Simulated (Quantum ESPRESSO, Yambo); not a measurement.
# SiSnCl2 (chair-type functionalised monolayer): Bethe-Salpeter spectra with Yambo, part 2 of 3

Aim: the absorption spectrum of SiSnCl2 (chair-type functionalised monolayer) with electron-hole interaction, and what each part of the kernel does.

Quantum ESPRESSO 7.5 and Yambo 5.3.0; PBE and many-body steps on it, plane waves. Known limits of the many-body steps: not at the basis limit; no spin-orbit coupling; bindings not settled in the k mesh.

So far. Step 4 (Screening and self-energy, 6×6×1 mesh, 110 bands …): The gap on the mesh goes from 0.53 eV to 1.37 eV, a correction of +0.84 eV. Step 5 (Excitons): The lowest state lies at 0.891 eV, 0.477 eV under the direct gap.

## 6. Levels from G0W0

This step: Bethe-Salpeter equation on PBE with G0W0 levels, plane waves, norm-conserving pseudopotentials.

Contents of bse3.in:

```
optics
bss
bse
em1s
dipoles
rim_cut
rim_w
RandQpts= 3000000
RandGvec= 100 RL
CUTGeo= "slab z"
RandGvecW= 9 RL
Chimod= "HARTREE"
BSKmod= "SEX"
BSEmod= "resonant"
BSSmod= "d"
BSENGexx= 30 Ry
BSENGBlk= 5.5 Ry
% BSEQptR
 1 | 1 |
%
% BSEBands
 17 | 22 |
%
% BEnRange
 0 | 5 | eV
%
% BDmRange
 0.1 | 0.1 | eV
%
BEnSteps= 101
% BLongDir
 1 | 0 | 0 |
%
% BndsRnXs
 1 | 62 |
%
NGsBlkXs= 5.5 Ry
% LongDrXs
 1 | 1 | 0 |
%
KfnQPdb= "E < ./gw1/ndb.QP"
WRbsWF
```

On the command line:

```bash
$ OMP_NUM_THREADS=1 mpirun -n 4 yambo -F bse3.in -J bse3,bse2_W -C bse3 > bse3.log
```

Log:

```text
 Yambo, version 5.3.0

 [02] CORE Variables Setup
 =========================

  [... cell, symmetries and grids as in the set-up ...]

  [02.05] Energies & Occupations
  ==============================

  [X] === General ===
  [X] Electronic Temperature                        :  0.000000  0.000000 [eV K]
  [X] Bosonic    Temperature                        :  0.000000  0.000000 [eV K]
  [X] Finite Temperature mode                       : no
  [X] El. density                                   :  0.12481E+24 [cm-3]
  [X] Fermi Level                                   : -2.369720 [eV]

  [X] === Gaps and Widths ===
  [X] Conduction Band Min                           :  0.531231 [eV]
  [X] Valence Band Max                              :  0.000000 [eV]
  [X] Filled Bands                                  :  20
  [X] Empty Bands                                   :   21  110
  [X] Direct Gap                                    :  0.531231 [eV]
  [X] Direct Gap localized at k                     :  1
  [X] Indirect Gap                                  :  0.531231 [eV]
  [X] Indirect Gap between kpts                     :  1  1
  [X] Last valence band width                       :  1.537876 [eV]
  [X] 1st conduction band width                     :  2.977168 [eV]

 [03] Transferred momenta grid and indexing
 ==========================================

 IBZ Q-points                                      :   7
 BZ  Q-points                                      :   36

 K/Q-points units:
 rlu = crystal or reduced units; cc = cartesian coordinates; iku = interal k-units

 Q [1]          [rlu]:  0.000000  0.000000  0.000000
 Q [2]          [rlu]:  0.21422E-16  0.16667       0.0000
 Q [3]          [rlu]:  0.42845E-16  0.33333       0.0000
[...]
[K+QP] Conduction Band Min                        :  1.368102 [eV]
  [K+QP] Valence Band Max                           : -0.130166E-5 [eV]
  [K+QP] Filled Bands                               :  20
  [K+QP] Empty Bands                                :   21  110
  [K+QP] Direct Gap                                 :  1.368103 [eV]
  [K+QP] Direct Gap localized at k                  :  1
  [K+QP] Indirect Gap                               :  1.368103 [eV]
  [K+QP] Indirect Gap between kpts                  :  1  1
  [K+QP] Last valence band width                    :  1.972404 [eV]
  [K+QP] 1st conduction band width                  :  3.421146 [eV]

  [coarse-grid] Minimum Bare Gap        [ev]:  0.531231
  [coarse-grid] Minimum Gap Correction  [ev]:  0.836872

  Eqp @ K [1]
  -129.7802  -85.5836  -85.5386  -85.5386  -21.8542  -21.7438  -21.7438  -21.7162
  -21.71621 -16.30315 -14.96449 -10.00464  -6.22345  -3.92765  -3.72179  -3.72179
   -2.49508     -2.49521      0.00000    -0.130166E-5   1.36810      3.06739      4.44393      4.44393
[...]
Eqp @ K [2]
[...]
Eqp @ K [3]
[...]
Eqp @ K [4]
[...]
Eqp @ K [5]
[...]
Eqp @ K [6]
[...]
Eqp @ K [7]
[...]
6.68840   7.22516   9.05772   9.06175   9.61618   9.76734   9.85078  10.28471
   10.70877  10.79111  10.91237  11.14856  11.35523  11.36644  11.48606  11.88667

 [07] Dipoles
 ============

  [07.01] Setup: observables and procedures
  =========================================

  [WARNING] [r,Vnl^pseudo] included in position and velocity dipoles.

  [WARNING] In case H contains other non local terms, these are neglected

 [08] Static Dielectric Matrix
 =============================

    [09.01.05.03] Main kernel loop
    ==============================

    [09.01.05.04] Wave-Function Phases
    ==================================

    [BSE] WF phases found       :  74.60317 [o/o]

   [09.01.06] BSE solver(s) @q1
   ============================

   [09.01.07] Diago Solver @q1
   ===========================

 [12] Game Over & Game summary
```

Hardware: 4 MPI ranks of Arm Neoverse V2, shared host.

Numbers from this step:

```
transitions in the window                                      : 288
direct gap of the transition levels                            : 1.368 eV
lowest state                                                   : 0.8933 eV
first strong exciton (over a fiftieth of the strongest listed) : 0.8933 eV
binding of the lowest state below the direct gap               : 0.4748 eV
```

The lowest state lies at 0.893 eV, 0.475 eV under the direct gap.

## 7. Triplet (no exchange term)

This step: Bethe-Salpeter equation on PBE with a scissors shift, plane waves, norm-conserving pseudopotentials.

bse4.in, as its differences from bse3.in of step 6:

```diff
@@ -15,3 +15,3 @@
 BSSmod= "d"
-BSENGexx= 30 Ry
+BSENGexx= 1 RL
 BSENGBlk= 5.5 Ry
@@ -40,3 +40,5 @@
 %
-KfnQPdb= "E < ./gw1/ndb.QP"
+% KfnQP_E
+ 0.837 | 1.0 | 1.0 |
+%
 WRbsWF
```

On the command line:

```bash
$ OMP_NUM_THREADS=1 mpirun -n 4 yambo -F bse4.in -J bse4,bse2_W -C bse4 > bse4.log
```

Log:

```text
 Yambo, version 5.3.0

 [02] CORE Variables Setup
 =========================

  [... cell, symmetries and grids as in the set-up ...]

  [02.05] Energies & Occupations
  ==============================

  [X] === General ===
  [X] Electronic Temperature                        :  0.000000  0.000000 [eV K]
  [X] Bosonic    Temperature                        :  0.000000  0.000000 [eV K]
  [X] Finite Temperature mode                       : no
  [X] El. density                                   :  0.12481E+24 [cm-3]
  [X] Fermi Level                                   : -2.369720 [eV]

  [X] === Gaps and Widths ===
  [X] Conduction Band Min                           :  0.531231 [eV]
  [X] Valence Band Max                              :  0.000000 [eV]
  [X] Filled Bands                                  :  20
  [X] Empty Bands                                   :   21  110
  [X] Direct Gap                                    :  0.531231 [eV]
  [X] Direct Gap localized at k                     :  1
  [X] Indirect Gap                                  :  0.531231 [eV]
  [X] Indirect Gap between kpts                     :  1  1
  [X] Last valence band width                       :  1.537876 [eV]
  [X] 1st conduction band width                     :  2.977168 [eV]

 [03] Transferred momenta grid and indexing
 ==========================================

 IBZ Q-points                                      :   7
 BZ  Q-points                                      :   36

 K/Q-points units:
 rlu = crystal or reduced units; cc = cartesian coordinates; iku = interal k-units

 Q [1]          [rlu]:  0.000000  0.000000  0.000000
 Q [2]          [rlu]:  0.21422E-16  0.16667       0.0000
 Q [3]          [rlu]:  0.42845E-16  0.33333       0.0000
[...]
[K+QP] Conduction Band Min                        :  1.368231 [eV]
  [K+QP] Valence Band Max                           :  0.000000 [eV]
  [K+QP] Filled Bands                               :  20
  [K+QP] Empty Bands                                :   21  110
  [K+QP] Direct Gap                                 :  1.368231 [eV]
  [K+QP] Direct Gap localized at k                  :  1
  [K+QP] Indirect Gap                               :  1.368231 [eV]
  [K+QP] Indirect Gap between kpts                  :  1  1
  [K+QP] Last valence band width                    :  1.537876 [eV]
  [K+QP] 1st conduction band width                  :  2.977168 [eV]

  [coarse-grid] Minimum Bare Gap        [ev]:  0.531231
  [coarse-grid] Minimum Gap Correction  [ev]:  0.837000

  Eqp @ K [1]
  -129.1716  -84.9750  -84.9300  -84.9300  -21.2455  -21.1352  -21.1352  -21.1076
  -21.10760 -15.69453 -14.35588  -9.39602  -5.61484  -3.31904  -3.11318  -3.11318
   -1.88647     -1.88647    -0.134972E-7   0.00000      1.36823      2.82682      4.20336      4.20336
[...]
Eqp @ K [2]
[...]
Eqp @ K [3]
[...]
Eqp @ K [4]
[...]
Eqp @ K [5]
[...]
Eqp @ K [6]
[...]
Eqp @ K [7]
[...]
6.45029   6.98705   8.81961   8.82364   9.37807   9.52923   9.61267  10.04660
   10.47066  10.55300  10.67426  10.91045  11.11712  11.12833  11.24794  11.64855

 [07] Dipoles
 ============

  [07.01] Setup: observables and procedures
  =========================================

  [WARNING] [r,Vnl^pseudo] included in position and velocity dipoles.

  [WARNING] In case H contains other non local terms, these are neglected

 [08] Static Dielectric Matrix
 =============================

    [09.01.05.03] Main kernel loop
    ==============================

    [09.01.05.04] Wave-Function Phases
    ==================================

    [BSE] WF phases found       :  74.60317 [o/o]

   [09.01.06] BSE solver(s) @q1
   ============================

   [09.01.07] Diago Solver @q1
   ===========================

 [12] Game Over & Game summary
```

The lowest triplet lies at 0.861 eV; without spin-orbit coupling triplets are dark, so no spectrum is read.

## 8. Beyond Tamm-Dancoff

bse5.in, as its differences from bse4.in of step 7:

```diff
@@ -13,5 +13,5 @@
 BSKmod= "SEX"
-BSEmod= "resonant"
+BSEmod= "coupling"
 BSSmod= "d"
-BSENGexx= 1 RL
+BSENGexx= 30 Ry
 BSENGBlk= 5.5 Ry
```

On the command line:

```bash
$ OMP_NUM_THREADS=1 mpirun -n 4 yambo -F bse5.in -J bse5,bse2_W -C bse5 > bse5.log
```

Log:

```text
 Yambo, version 5.3.0

 [02] CORE Variables Setup
 =========================

  [... cell, symmetries and grids as in the set-up ...]

  [02.05] Energies & Occupations
  ==============================

  [X] === General ===
  [X] Electronic Temperature                        :  0.000000  0.000000 [eV K]
  [X] Bosonic    Temperature                        :  0.000000  0.000000 [eV K]
  [X] Finite Temperature mode                       : no
  [X] El. density                                   :  0.12481E+24 [cm-3]
[...]
=========================================

  [WARNING] [r,Vnl^pseudo] included in position and velocity dipoles.

  [WARNING] In case H contains other non local terms, these are neglected

 [08] Static Dielectric Matrix
 =============================

    [09.01.05.03] Main kernel loop
    ==============================

    [09.01.05.04] Wave-Function Phases
    ==================================

    [BSE] WF phases found       :  74.60317 [o/o]

   [09.01.06] BSE solver(s) @q1
   ============================

   [09.01.07] Diago Solver @q1
   ===========================

   [WARNING] Parallel non-herm diag not yet implemented. Switching to LK

 [12] Game Over & Game summary
```

Numbers from this step:

| Property | Result |
| --- | --- |
| transitions in the window | 288 |
| direct gap of the transition levels | 1.368 eV |
| lowest state | 0.8918 eV |
| first strong exciton (over a fiftieth of the strongest listed) | 0.8918 eV |
| binding of the lowest state below the direct gap | 0.4765 eV |

The lowest state lies at 0.892 eV, 0.476 eV under the direct gap.

## 9. Finite momentum (q 2)

bse6.in, as its differences from bse5.in of step 8:

```diff
@@ -13,3 +13,3 @@
 BSKmod= "SEX"
-BSEmod= "coupling"
+BSEmod= "resonant"
 BSSmod= "d"
@@ -18,3 +18,3 @@
 % BSEQptR
- 1 | 1 |
+ 2 | 2 |
 %
@@ -24,3 +24,3 @@
 % BEnRange
- 0 | 5 | eV
+ 0 | 4 | eV
 %
@@ -29,3 +29,3 @@
 %
-BEnSteps= 101
+BEnSteps= 81
 % BLongDir
```

On the command line:

```bash
$ OMP_NUM_THREADS=1 mpirun -n 4 yambo -F bse6.in -J bse6,bse2_W -C bse6 > bse6.log
```

Log:

```text
 Yambo, version 5.3.0

 [02] CORE Variables Setup
 =========================

  [... cell, symmetries and grids as in the set-up ...]

  [02.05] Energies & Occupations
  ==============================

  [X] === General ===
  [X] Electronic Temperature                        :  0.000000  0.000000 [eV K]
  [X] Bosonic    Temperature                        :  0.000000  0.000000 [eV K]
  [X] Finite Temperature mode                       : no
  [X] El. density                                   :  0.12481E+24 [cm-3]
[...]
[07] Dipoles
 ============

  [07.01] Setup: observables and procedures
  =========================================

  [WARNING] [r,Vnl^pseudo] included in position and velocity dipoles.

  [WARNING] In case H contains other non local terms, these are neglected

 [08] Static Dielectric Matrix
 =============================

    [09.01.05.03] Main kernel loop
    ==============================

    [09.01.05.04] Wave-Function Phases
    ==================================

    [BSE] WF phases found       :  74.60317 [o/o]

   [09.01.06] BSE solver(s) @q2
   ============================

   [09.01.07] Diago Solver @q2
   ===========================

 [12] Game Over & Game summary
```

Numbers from this step:

```yaml
transitions_in_the_window: 288
lowest_state: 1.212 eV
first_strong_exciton_over_a_fiftieth_of_the_strongest_listed: 2.169 eV
```

The lowest state lies at 1.212 eV.

## 10. Finite momentum (q 3)

bse7.in, as its differences from bse6.in of step 9:

```diff
@@ -18,3 +18,3 @@
 % BSEQptR
- 2 | 2 |
+ 3 | 3 |
 %
```

On the command line:

```bash
$ OMP_NUM_THREADS=1 mpirun -n 4 yambo -F bse7.in -J bse7,bse2_W -C bse7 > bse7.log
```

Log:

```text
 Yambo, version 5.3.0

 [02] CORE Variables Setup
 =========================

  [... cell, symmetries and grids as in the set-up ...]

  [02.05] Energies & Occupations
  ==============================

  [X] === General ===
  [X] Electronic Temperature                        :  0.000000  0.000000 [eV K]
  [X] Bosonic    Temperature                        :  0.000000  0.000000 [eV K]
  [X] Finite Temperature mode                       : no
  [X] El. density                                   :  0.12481E+24 [cm-3]
[...]
[07] Dipoles
 ============

  [07.01] Setup: observables and procedures
  =========================================

  [WARNING] [r,Vnl^pseudo] included in position and velocity dipoles.

  [WARNING] In case H contains other non local terms, these are neglected

 [08] Static Dielectric Matrix
 =============================

    [09.01.05.03] Main kernel loop
    ==============================

    [09.01.05.04] Wave-Function Phases
    ==================================

    [BSE] WF phases found       :  74.60317 [o/o]

   [09.01.06] BSE solver(s) @q3
   ============================

   [09.01.07] Diago Solver @q3
   ===========================

 [12] Game Over & Game summary
```

Numbers from this step:

- transitions in the window: 288
- lowest state: 1.603 eV
- first strong exciton (over a fiftieth of the strongest listed): 2.071 eV

The lowest state lies at 1.603 eV.

The Im polarisability of the sheet has structure finer than the step of the table below, so its rows give means over 0.2 eV, whole bins alone (the curve runs from 0 to 4 eV). Peaks (eV: height): BSE 3.15: 0.308, 3.65: 0.526.

Sheet polarisability (bohr); longitudinal response along q; broadening 0.1 eV; transition window only; momentum transfer q number 3. Limits: finite bands, cutoff and mesh; no spin-orbit coupling; exciton not shown settled in the k mesh. Table of Im polarisability of the sheet by photon energy; means over each step:

```csv
photon energy (eV),BSE,no electron-hole interaction
0.2,0.00667,0.00713
0.4,0.00728,0.00779
0.6,0.00799,0.00854
0.8,0.00882,0.00942
1.0,0.00982,0.0104
1.2,0.0110,0.0117
1.4,0.0126,0.0132
1.6,0.0146,0.0150
1.8,0.0175,0.0173
2.0,0.0232,0.0203
2.2,0.0282,0.0248
2.4,0.0391,0.0341
2.6,0.0844,0.0424
2.8,0.202,0.0562
3.0,0.201,0.111
3.2,0.272,0.285
3.4,0.279,0.324
3.6,0.499,0.463
3.8,0.397,0.565
```

## 11. RPA with local fields (no direct term)

Contents of bse8.in:

```
optics
bss
bse
em1s
dipoles
rim_cut
rim_w
RandQpts= 3000000
RandGvec= 100 RL
CUTGeo= "slab z"
RandGvecW= 9 RL
Chimod= "HARTREE"
BSKmod= "HARTREE"
BSEmod= "resonant"
BSSmod= "h"
BSENGexx= 30 Ry
BSENGBlk= 5.5 Ry
% BSEQptR
 1 | 1 |
%
% BSEBands
 14 | 24 |
%
% BEnRange
 0 | 6 | eV
%
% BDmRange
 0.1 | 0.1 | eV
%
BEnSteps= 121
% BLongDir
 1 | 0 | 0 |
%
% BndsRnXs
 1 | 62 |
%
NGsBlkXs= 5.5 Ry
% LongDrXs
 1 | 1 | 0 |
%
% KfnQP_E
 0.837 | 1.0 | 1.0 |
%
BSHayTrs= -0.02
```

On the command line:

```bash
$ OMP_NUM_THREADS=1 mpirun -n 4 yambo -F bse8.in -J bse8,bse2_W -C bse8 > bse8.log
```

Log:

```text
 Yambo, version 5.3.0

 [02] CORE Variables Setup
 =========================

  [... cell, symmetries and grids as in the set-up ...]

  [02.05] Energies & Occupations
  ==============================

  [X] === General ===
  [X] Electronic Temperature                        :  0.000000  0.000000 [eV K]
  [X] Bosonic    Temperature                        :  0.000000  0.000000 [eV K]
  [X] Finite Temperature mode                       : no
  [X] El. density                                   :  0.12481E+24 [cm-3]
[...]
q_min[ 1 ]:  0.16667      0.20575E-11   0.0000     [rlu]
     0.166667  0.083333  0.000000 [iku]
    q_min[ 2 ]:  0.21422E-16  0.16667       0.0000     [rlu]
    -0.43607E-11  0.16667       0.0000     [iku]
    G-vectors :   9

    [09.01.05.02] Main kernel loop
    ==============================

   [09.01.06] BSE solver(s) @q1
   ============================

   [09.01.07] Haydock Solver in the optics basis @q1 using the hermitian scheme
   ============================================================================

   Accuracy (requested)      : -0.020000 [o/o]
   Accuracy (reached)        :  0.019897 [o/o]
   Iterations                :   52

 [12] Game Over & Game summary
```

This step gave:

```
transitions in the window           : 1008
direct gap of the transition levels : 1.368 eV
```

[end of part 2 of 3]

[Paths, hosts, dates, memory and timing lines, banners, echoed tables and standing remarks are left out of the program output.]

[Logs are printed without paths, hosts, clocks, repeated set-up lines and the standing remarks that a program may print on its own settings, such as how far it seeks lower states.]

[Runs of the session that timed out or met a known fault of the program may be left out.]

[Hosts, paths, dates, database ids (printed as entryN), source tags and the programs' standing remarks are cut or masked in the printed files.]
